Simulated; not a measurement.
# NaGeH3 (model cell, started as cubic perovskite with Ge in the octahedra), mode at q = (0, 0, -0.5) of 1337.7i cm⁻¹, pattern of space group no. 63: energy from the parent against largest atomic shift, fitted and tested on a withheld row

System: NaGeH3 (model cell, started as cubic perovskite with Ge in the octahedra), mode at q = (0, 0, -0.5) of 1337.7i cm⁻¹, pattern of space group no. 63, 2 Na, 2 Ge and 6 H in the cell. Cell as run: a = 3.923, b = 3.923, c = 7.846 Å, angles 90.0, 90.0, 90.0°, 10 atoms. From the study “What NaGeH3 (model cell, started as cubic perovskite with Ge in the octahedra) distorts into”.

Method: DFT PBE, scalar-relativistic, plane waves, PAW. Settings shared by all rows: cutoff 420 eV. Each path keeps the symmetry of its pattern, so a lower phase may lie along a pattern not tried. The volume moved by more than a tenth on the k mesh of the start, so the energy gain is rough. A phonon run warned that its eigensolver left some bands unconverged in a pass. The starting cell was built on a prototype and not taken from a measurement, so the phase need not exist.

Results; the value marked ? is withheld:

| largest atomic shift (Å) | energy from the parent (meV/atom) |
| --- | --- |
| 0 | 0.0 |
| 0.04 | -2.2 |
| 0.08 | -7.9 |
| 0.14 | -19.7 |
| 0.22 | -35.5 |
| 0.32 | -43.9 |
| 0.45 | ? |
| 0.6 | 190.2 |

What energy from the parent should the row at largest atomic shift = 0.45 Å hold? Fit a suitable law to the other rows.

**Law.** Measured from the parent, where it is zero, the energy is expanded in even powers of the amplitude, as for a mode whose two signs are alike. In symbols, E = c2 u² + c4 u⁴ + c6 u⁶, with energy from the parent in meV/atom.

**Fit.** Least squares on 6 rows gives c2 = -1089.55, c4 = 7263.86 and c6 = -7693.77.

| largest atomic shift (Å) | computed | fit | computed − fit |
| --- | --- | --- | --- |
| 0.04 | -2.2 | -1.72 | -0.48 |
| 0.08 | -7.9 | -6.68 | -1.22 |
| 0.14 | -19.7 | -18.62 | -1.08 |
| 0.22 | -35.5 | -36.59 | 1.09 |
| 0.32 | -43.9 | -43.66 | -0.24 |
| 0.6 | 190.2 | 190.20 | 0.00 |

The quadratic term is negative, so the parent is unstable along this mode; the fit's minimum lies at u = 0.295 Å, 44.9 meV/atom down.

**Prediction.** At largest atomic shift = 0.45 Å the law predicts 13.34 meV/atom. The computed value is -4.7 meV/atom, 18.04 below the prediction. The row lies between fitted rows, so this is an interpolation. The miss is 22 times the rms residual of the fit, 0.83.

So the prediction fails: the law follows the fitted rows but not this one.

Wall times in the study that this comes from, which may hold more runs than are used here (PBE, NaGeH3, cutoff 420 eV), all on 8 threads of Arm Neoverse V2, shared host:

| run | atoms | k-mesh | q-mesh | runs | wall time |
| --- | --- | --- | --- | --- | --- |
| SCF | 5 | 4×4×4 | – | 1 | 0.32 s |
| cell relaxation | 5 | 8×8×8 | – | 1 | 4 s |
| cell relaxation | 5 | 10×10×10 | – | 1 | 1.6 s |
| cell relaxation | 5 | 12×12×12 | – | 1 | 2.3 s |
| DFPT phonons | 5 | 12×12×12 | – | 1 | 20 s |
| DFPT phonons | 5 | 12×12×12 | 4×4×4 | 1 | 8.6 min |
| SCF | 10 | 10×6×6 | – | 9 | 1.5 to 1.8 s each |
| cell relaxation | 10 | 10×6×6 | – | 1 | 19 s |
| cell relaxation | 10 | 8×8×8 | – | 1 | 11 s |
| DFPT phonons | 10 | 8×8×8 | – | 1 | 1.8 min |
| SCF | 20 | 10×6×6 | – | 8 | 7.5 to 11 s each |
| cell relaxation | 20 | 10×6×6 | – | 1 | 2.1 min |
| SCF | 10 | 10×10×6 | – | 8 | 2.3 to 3.3 s each |

[Hosts, paths, dates, database ids (printed as entryN), source tags and the programs' standing remarks are cut or masked in the printed files.]
